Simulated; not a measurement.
# Preparing SiO2 (P3_121) as a host crystal, part 2 of 2

Aim: the runs on the perfect crystal SiO2 (P3_121) that a defect calculation needs first.

Plane-wave PAW DFT, PBE; relaxation of the defect-free supercell from its symmetric sites (the session's first sound run).

So far: The starting structure; Defect free supercell relaxed from its symmetric sites.

## (3) Defect free supercell relaxed from displaced atoms

This step: plane-wave PAW DFT, PBE; relaxation of the defect-free supercell from random displacements, a test of the host's stability.

pristine.rattled/input.yaml

```yaml
crystal:
  lattice:
    - [-2.5105137133, 4.3483373046, 5.5094760391]
    - [5.0210274266, 0.0, 5.5094760391]
    - [5.0210274266, 8.6966746091, 0.0]
  atoms:
    - { symbol: Si, position: [0.4283729999, 0.9049603335, 0.2858135] }
    - { symbol: Si, position: [0.9283729999, 0.4049603335, 0.0358135] }
    - { symbol: Si, position: [0.0716270001, 0.5950396665, 0.2024801668] }
    - { symbol: Si, position: [0.5716270001, 0.0950396665, 0.4524801668] }
    - { symbol: Si, position: [0.0, 0.0, 0.2617063332] }
    - { symbol: Si, position: [0.5, 0.5, 0.0117063332] }
    - { symbol: O, position: [0.0232268755, 0.1820891835, 0.1162042662] }
    - { symbol: O, position: [0.5232268755, 0.6820891835, 0.3662042662] }
    - { symbol: O, position: [0.4765735541, 0.0620758383, 0.3411443769] }
    - { symbol: O, position: [0.9765735541, 0.5620758383, 0.0911443769] }
    - { symbol: O, position: [0.3081736589, 0.5638090668, 0.1386643126] }
    - { symbol: O, position: [0.8081736589, 0.0638090668, 0.3886643126] }
    - { symbol: O, position: [0.4767731245, 0.3179108165, 0.4688622957] }
    - { symbol: O, position: [0.9767731245, 0.8179108165, 0.2188622957] }
    - { symbol: O, position: [0.0234264459, 0.4379241617, 0.3604690731] }
    - { symbol: O, position: [0.5234264459, 0.9379241617, 0.1104690731] }
    - { symbol: O, position: [0.1918263411, 0.9361909332, 0.3246556754] }
    - { symbol: O, position: [0.6918263411, 0.4361909332, 0.0746556754] }
    - { symbol: Si, position: [0.4283729999, 0.9049603335, 0.7858135] }
    - { symbol: Si, position: [0.9283729999, 0.4049603335, 0.5358135] }
    - { symbol: Si, position: [0.0716270001, 0.5950396665, 0.7024801668] }
    - { symbol: Si, position: [0.5716270001, 0.0950396665, 0.9524801668] }
    - { symbol: Si, position: [0.0, 0.0, 0.7617063332] }
    - { symbol: Si, position: [0.5, 0.5, 0.5117063332] }
    - { symbol: O, position: [0.0232268755, 0.1820891835, 0.6162042662] }
    - { symbol: O, position: [0.5232268755, 0.6820891835, 0.8662042662] }
    - { symbol: O, position: [0.4765735541, 0.0620758383, 0.8411443769] }
    - { symbol: O, position: [0.9765735541, 0.5620758383, 0.5911443769] }
    - { symbol: O, position: [0.3081736589, 0.5638090668, 0.6386643126] }
    - { symbol: O, position: [0.8081736589, 0.0638090668, 0.8886643126] }
    - { symbol: O, position: [0.4767731245, 0.3179108165, 0.9688622957] }
    - { symbol: O, position: [0.9767731245, 0.8179108165, 0.7188622957] }
    - { symbol: O, position: [0.0234264459, 0.4379241617, 0.8604690731] }
    - { symbol: O, position: [0.5234264459, 0.9379241617, 0.6104690731] }
    - { symbol: O, position: [0.1918263411, 0.9361909332, 0.8246556755] }
    - { symbol: O, position: [0.6918263411, 0.4361909332, 0.5746556754] }
basis:
  ecutwfc: 420
  xc_grid: 2
hamiltonian:
  xc: pbe
kpoints:
  mp_grid: { grid: [1, 1, 1] }
scf:
  occupations: { method: fermi_dirac, width: 0.01 }
  max_iter: 80
output:
  forces: true
relax:
  f_tol: 0.01
  max_steps: 120
  random_displacement: { amplitude: 0.08, seed: 57 }
checkpoint:
  write: "../pristine.rattled.run"
  compress: false
  write_wavefunctions: false
  write_every: 100000
```

Started as:

```sh
$ dft run input.yaml --threads 4 --pin off --max-ram 7536MiB --backend cpu --events-out ev --progress --plain --runs-dir out
```

Numbers of over 12 decimals in the logs are rounded to 6 here.

The log of the run:

```text
[...]
Crystal: 36 atoms, lattice volume = 481.156 Å³
Basis set: ecut = 420 eV, 9407 PW (Γ), exchange–correlation on 100×100×144 points (8 copies of the dense FFT grid, shifted against one another)
Bands: 132, of which v1, the nominal top of the filled ones, is band 96 counted from 1 (95 counted from 0)
Symmetry: 1 space group operations
k-points: 1
[...]
SCF iter   1: F=—  HF=-21284.947200 eV  |F-HF|=—  |Δ(HF+E_count)|=         —  Δρ=1.84e-3  dr2=8.43e-3  ethr=1.77e-3  ⟨swp⟩=7.0  Hψ=658  notcnv=0  defer=17
[...]
SCF iter   6: F=-21284.952460 eV  HF=-21284.952460 eV  |F-HF|=2.99e-7  |Δ(HF+E_count)|=   5.19e-7  Δρ=9.52e-6  dr2=3.72e-7  ethr=1.30e-9  ⟨swp⟩=4.0  Hψ=400  notcnv=0
SCF 1 converged in 6 iterations: F = -21284.952460 eV  dr2 = 3.72e-7
[...]
relax step   1: F+E_penalty+E_count = -21284.95246017 eV  Δ(F+E_penalty+E_count) = +0.000e0 eV  max|allowed force component| = 5.780e0 eV/Å  Δτ_max = 0.0000 Å  (6 SCF iters, dr2 threshold 2.50e-6 eV, accepted)
[...]
relax step   2: F+E_penalty+E_count = -21287.13936696 eV  Δ(F+E_penalty+E_count) = -2.187e0 eV  max|allowed force component| = 3.751e0 eV/Å  Δτ_max = 0.0662 Å  (6 SCF iters, dr2 threshold 1.00e-4 eV, accepted)
relax step   3: F+E_penalty+E_count = -21288.70015327 eV  Δ(F+E_penalty+E_count) = -1.561e0 eV  max|allowed force component| = 1.085e-1 eV/Å  Δτ_max = 0.0815 Å  (6 SCF iters, dr2 threshold 1.00e-4 eV, accepted)
relax step   4: F+E_penalty+E_count = -21288.56809828 eV  Δ(F+E_penalty+E_count) = +1.321e-1 eV  max|allowed force component| = 4.840e-1 eV/Å  Δτ_max = 0.1271 Å  (8 SCF iters, dr2 threshold 7.36e-7 eV, rejected (line search))
relax step   5: F+E_penalty+E_count = -21288.70724856 eV  Δ(F+E_penalty+E_count) = -7.095e-3 eV  max|allowed force component| = 5.595e-2 eV/Å  Δτ_max = 0.0267 Å  (8 SCF iters, accepted)
relax step   6: F+E_penalty+E_count = -21288.70732158 eV  Δ(F+E_penalty+E_count) = -7.301e-5 eV  max|allowed force component| = 5.267e-2 eV/Å  Δτ_max = 0.0575 Å  (7 SCF iters, dr2 threshold 1.96e-7 eV, accepted)
relax step   7: F+E_penalty+E_count = -21288.70826884 eV  Δ(F+E_penalty+E_count) = -9.473e-4 eV  max|allowed force component| = 4.343e-2 eV/Å  Δτ_max = 0.0463 Å  (7 SCF iters, dr2 threshold 7.37e-7 eV, accepted)
relax step   8: F+E_penalty+E_count = -21288.70996323 eV  Δ(F+E_penalty+E_count) = -1.694e-3 eV  max|allowed force component| = 1.564e-2 eV/Å  Δτ_max = 0.0220 Å  (6 SCF iters, dr2 threshold 1.28e-6 eV, accepted)
relax step   9: F+E_penalty+E_count = -21288.71019826 eV  Δ(F+E_penalty+E_count) = -2.350e-4 eV  max|allowed force component| = 2.123e-2 eV/Å  Δτ_max = 0.0049 Å  (6 SCF iters, accepted)
relax step  10: F+E_penalty+E_count = -21288.71016518 eV  Δ(F+E_penalty+E_count) = +3.308e-5 eV  max|allowed force component| = 2.762e-2 eV/Å  Δτ_max = 0.0014 Å  (5 SCF iters, rejected (line search))
SCF iter   1: F=—  HF=-21288.709332 eV  |F-HF|=—  |Δ(HF+E_count)|=         —  Δρ=1.34e-4  dr2=8.99e-5  ethr=5.62e-7  ⟨swp⟩=2.0  Hψ=230  notcnv=0  defer=32
[...]
SCF iter   5: F=-21288.710275 eV  HF=-21288.710275 eV  |F-HF|=1.02e-10  |Δ(HF+E_count)|=   1.19e-9  Δρ=1.48e-6  dr2=1.23e-8  ethr=5.21e-11  ⟨swp⟩=4.0  Hψ=400  notcnv=0
SCF 11 converged in 5 iterations: F = -21288.710275 eV  dr2 = 1.23e-8
relax step  11: F+E_penalty+E_count = -21288.71027507 eV  Δ(F+E_penalty+E_count) = -7.681e-5 eV  max|allowed force component| = 5.100e-3 eV/Å  Δτ_max = 0.0006 Å  (5 SCF iters, accepted)
SCF converged after 5 iterations
Free energy (F): -21288.710275 eV
[...]
Internal energy: -21288.710275 eV  (E = F + TS)
E sigma→0 (E₀):  -21288.710275 eV
Fermi energy:    4.766505 eV
[...]
--- Forces (eV/Å), atoms counted from 1 ---
  atom   1  Si     0.00238104     0.00107590    -0.00045476
  atom   2  Si     0.00050187     0.00040844    -0.00055013
  atom   3  Si     0.00141246     0.00192692    -0.00022122
  atom   4  Si     0.00143957    -0.00080215    -0.00090514
  atom   5  Si     0.00123375     0.00066718     0.00165641
  atom   6  Si     0.00173460    -0.00076923     0.00037497
  atom   7  O     -0.00170036     0.00433940    -0.00239282
  atom   8  O     -0.00095470     0.00146443     0.00022762
  atom   9  O     -0.00128406    -0.00125846    -0.00036182
  atom  10  O     -0.00004518     0.00107589     0.00260987
  atom  11  O     -0.00098450    -0.00105220     0.00091218
  atom  12  O     -0.00313478    -0.00095897     0.00292386
  atom  13  O     -0.00000873    -0.00001368    -0.00139650
  atom  14  O     -0.00079167     0.00076882    -0.00083431
  atom  15  O     -0.00029216    -0.00210277     0.00034736
  atom  16  O     -0.00080025    -0.00195693     0.00037696
  atom  17  O      0.00097190    -0.00053303    -0.00187123
  atom  18  O      0.00260428    -0.00188350    -0.00357604
  atom  19  Si     0.00184412     0.00027723     0.00056959
  atom  20  Si     0.00159564    -0.00162452     0.00152557
  atom  21  Si    -0.00100225     0.00060520     0.00162119
  atom  22  Si    -0.00068204    -0.00007779    -0.00137586
  atom  23  Si     0.00054321    -0.00207698     0.00222841
  atom  24  Si     0.00072306    -0.00038220     0.00096089
  atom  25  O     -0.00087389     0.00509996    -0.00238396
  atom  26  O      0.00002015     0.00316625    -0.00114642
  atom  27  O     -0.00153223    -0.00143110    -0.00026208
  atom  28  O     -0.00052805     0.00030689     0.00151541
  atom  29  O      0.00139723    -0.00225406    -0.00020488
  atom  30  O     -0.00292828    -0.00014345     0.00220612
  atom  31  O      0.00150637    -0.00073514     0.00084405
  atom  32  O     -0.00061056     0.00019106    -0.00156716
  atom  33  O     -0.00213401    -0.00284650     0.00136165
  atom  34  O     -0.00030085     0.00003938    -0.00041943
  atom  35  O      0.00044676    -0.00002643    -0.00150567
  atom  36  O      0.00015456     0.00151748    -0.00081377
  max |Σ_I F_I| component: 7.80e-5 eV/Å
--- Relaxed structure (11 steps of the walk, 9 accepted, 0 SCFs on fresh bases) ---
  F+E_penalty+E_count = -21288.71027507 eV   max|allowed force component| = 5.100e-3 eV/Å
  atoms:
    - { symbol: Si, position: [0.428884, 0.905629, 0.285430] }
    - { symbol: Si, position: [0.928760, 0.405703, 0.035462] }
    - { symbol: Si, position: [0.071826, 0.595995, 0.202593] }
    - { symbol: Si, position: [0.571912, 0.095920, 0.452607] }
    - { symbol: Si, position: [-0.000551, 0.001105, 0.261420] }
    - { symbol: Si, position: [0.499417, 0.501028, 0.011414] }
    - { symbol: O, position: [0.022234, 0.182089, 0.115233] }
    - { symbol: O, position: [0.522225, 0.682001, 0.365276] }
    - { symbol: O, position: [0.476391, 0.062425, 0.341679] }
    - { symbol: O, position: [0.976165, 0.562520, 0.091739] }
    - { symbol: O, position: [0.308148, 0.567905, 0.137914] }
    - { symbol: O, position: [0.808237, 0.067833, 0.388018] }
    - { symbol: O, position: [0.474914, 0.317386, 0.471494] }
    - { symbol: O, position: [0.974876, 0.817472, 0.221482] }
    - { symbol: O, position: [0.026211, 0.438000, 0.360443] }
    - { symbol: O, position: [0.526337, 0.937823, 0.110458] }
    - { symbol: O, position: [0.192804, 0.936664, 0.322378] }
    - { symbol: O, position: [0.692703, 0.436629, 0.072445] }
    - { symbol: Si, position: [0.428860, 0.905591, 0.785429] }
    - { symbol: Si, position: [0.928829, 0.405641, 0.535438] }
    - { symbol: Si, position: [0.071844, 0.595925, 0.702635] }
    - { symbol: Si, position: [0.571913, 0.095871, 0.952636] }
    - { symbol: Si, position: [-0.000536, 0.001082, 0.761416] }
    - { symbol: Si, position: [0.499426, 0.501024, 0.511456] }
    - { symbol: O, position: [0.022309, 0.182004, 0.615176] }
    - { symbol: O, position: [0.522275, 0.681908, 0.865150] }
    - { symbol: O, position: [0.476370, 0.062315, 0.841748] }
    - { symbol: O, position: [0.976257, 0.562427, 0.591746] }
    - { symbol: O, position: [0.308197, 0.567729, 0.638039] }
    - { symbol: O, position: [0.808216, 0.067911, 0.887949] }
    - { symbol: O, position: [0.474857, 0.317296, 0.971589] }
    - { symbol: O, position: [0.974933, 0.817416, 0.721496] }
    - { symbol: O, position: [0.026130, 0.437978, 0.860485] }
    - { symbol: O, position: [0.526203, 0.937926, 0.610435] }
    - { symbol: O, position: [0.192770, 0.936643, 0.822430] }
    - { symbol: O, position: [0.692756, 0.436580, 0.572435] }
```

Wall time 10 s (4 threads of Intel Xeon Platinum 8488C (Sapphire Rapids), shared host); peak memory 0.67 GiB.

The steps of the relaxation:

```csv
step,energy less that of the first step (eV),largest force component (eV/Å)
1,0.0000,5.7796
2,-2.1869,3.7505
3,-3.7477,0.1085
4,-3.6156,0.4840
5,-3.7548,0.0560
6,-3.7549,0.0527
7,-3.7558,0.0434
8,-3.7575,0.0156
9,-3.7577,0.0212
10,-3.7577,0.0276
11,-3.7578,0.0051
```

Relaxation steps 4, 10 were tried and not accepted.

The atoms that moved most (Å, from the sites as typed, ahead of the random displacement, the mean shift of all atoms taken out):

```csv
atom,dx,dy,dz,length
O31,0.012,0.016,-0.019,0.028
O13,0.012,0.016,-0.018,0.027
O32,0.012,0.016,-0.018,0.027
O14,0.013,0.015,-0.018,0.027
O30,0.014,-0.005,0.018,0.024
O11,0.014,-0.006,0.018,0.023
O12,0.014,-0.005,0.018,0.023
O29,0.014,-0.005,0.017,0.022
```

The relaxed structure:

```xyz
36
Lattice="-2.5105 4.3483 5.5095 5.0210 0.0000 5.5095 5.0210 8.6967 0.0000" Properties=species:S:1:pos:R:3 pbc="T T T"
Si    4.9036    4.3472    7.3525
Si   -0.1166    4.3470    7.3522
Si    3.8294    2.0742    3.6793
Si    1.3184    6.4230    3.6794
Si    1.3195    2.2711    0.0030
Si    1.3192    2.2709    5.5119
O     1.4370    1.0988    1.1257
O     3.9474    5.4475    6.6347
O     0.8330    5.0430    2.9686
O     0.8344    5.0425    8.4773
O     2.7703    2.5393    4.8266
O     0.2598    6.8890    4.8267
O     2.7687    6.1655    4.3652
O     2.7692    6.1652    9.8749
O     3.9432    3.2486    2.5576
O     3.9421    3.2493    8.0668
O     5.8376    3.6420    6.2228
O     0.8170    3.6421    6.2220
Si    7.4140    8.6954    7.3521
Si    2.3933    8.6954    7.3522
Si    6.3397    6.4230    3.6791
Si    3.8288   10.7716    3.6791
Si    3.8299    6.6195    0.0030
Si    3.8299    6.6196    5.5120
O     3.9467    5.4470    1.1257
O     6.4566    9.7950    6.6344
O     3.3434    9.3918    2.9679
O     3.3442    9.3913    8.4773
O     5.2805    6.8890    4.8259
O     2.7704   11.2366    4.8270
O     5.2794   10.5144    4.3643
O     5.2793   10.5140    9.8749
O     6.4540    7.5970    2.5570
O     6.4533    7.5969    8.0666
O     8.3484    7.9906    6.2225
O     3.3271    7.9906    6.2221
```

The relaxation ends 104 meV an atom lower than the displaced start, with a largest force component of 0.0051 eV/Å.

## (4) Outcome

| Property | Result |
| --- | --- |
| supercell relaxed in its symmetry less the displaced and relaxed one | 0.000 eV |

**Reading.** From the first step to the last the energy fell by 0.008 eV, and the largest move was 0.027 Å (O14 and 3 other atoms alike). The energy fell by 3.758 eV from the randomly displaced start; against the sites as typed, O31 ends farthest off, by 0.03 Å, once the mean shift is taken out. The displaced cell ends within 0.01 eV of the symmetric one relaxed in its symmetry, so no lower structure shows in this supercell. All at zero temperature.

[Logs are printed without paths, hosts, clocks, repeated set-up lines and the standing remarks that a program may print on its own settings, such as how far it seeks lower states.]

[Hosts, paths, dates, database ids (printed as entryN), source tags and the programs' standing remarks are cut or masked in the printed files.]

[Runs of the host that timed out are not shown.]

[For some hosts the program warned that the k-mesh of the response run may be too coarse for force constants and the static dielectric constant; such warnings are not always shown.]
